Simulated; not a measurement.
Records of electronic-structure calculations.

```
I(V) of Ru(0001) + 1 layer Ir(111) / 4.0 Å vacuum / Ru(0001)
1.0
     2.70580    0.00000    0.00000
    -1.35290    2.34329    0.00000
     0.00000    0.00000   67.28715
Ru Ir
24 1
Direct
  0.33333 0.66667 0.10403
  0.66667 0.33333 0.13585
  0.33333 0.66667 0.16767
  0.66667 0.33333 0.19949
  0.33333 0.66667 0.23130
  0.66667 0.33333 0.26312
  0.33333 0.66667 0.29494
  0.66667 0.33333 0.32676
  0.33333 0.66667 0.35858
  0.66667 0.33333 0.39039
  0.33333 0.66667 0.42221
  0.66667 0.33333 0.45403
  0.33333 0.66667 0.54597
  0.66667 0.33333 0.57779
  0.33333 0.66667 0.60961
  0.66667 0.33333 0.64142
  0.33333 0.66667 0.67324
  0.66667 0.33333 0.70506
  0.33333 0.66667 0.73688
  0.66667 0.33333 0.76870
  0.33333 0.66667 0.80051
  0.66667 0.33333 0.83233
  0.33333 0.66667 0.86415
  0.66667 0.33333 0.89597
  0.00000 0.00000 0.48652
# method: plane-wave DFT, PBE, PAW files; density and current solved under bias between two reservoirs (Landauer), atoms on ideal sites; PAW set soft_1 (and 1 further level or step)
# program: unnamed code
# settings of one run: cutoff 420 eV, 8×8×1 k-mesh, Fermi-Dirac occupations, smearing width 0.1 eV, lead face Ru(0001), overlayer Ir(111), overlayer layers 1, gap 4 A, plane to plane, PAW set soft 1
# cost: 1 run, 21 min in all on 4 threads of Arm Neoverse V1, shared host (the runs of this entry)
# notes: The program’s warnings: xc potential rough in thin density. On every other k-point the current differs by up to 2.5 % (at 1 V), a sign, though no proof, that the mesh serves. Spin-orbit coupling is left out, which matters for Ir.
# conductance at 0 V: 3.1e14 S/m²
# current density at -1 V: -2.55e14 A/m²
# current density at -0.5 V: -1.45e14 A/m²
# current density at 0.5 V: 1.41e14 A/m²
# current density at 1 V: 2.47e14 A/m²
# voltage drop at 1 V: 0.805 V
```

[Logs are printed without paths, hosts, clocks, repeated set-up lines and the standing remarks that a program may print on its own settings, such as how far it seeks lower states.]

[Hosts, paths, dates, database ids (printed as entryN), source tags and the programs' standing remarks are cut or masked in the printed files.]
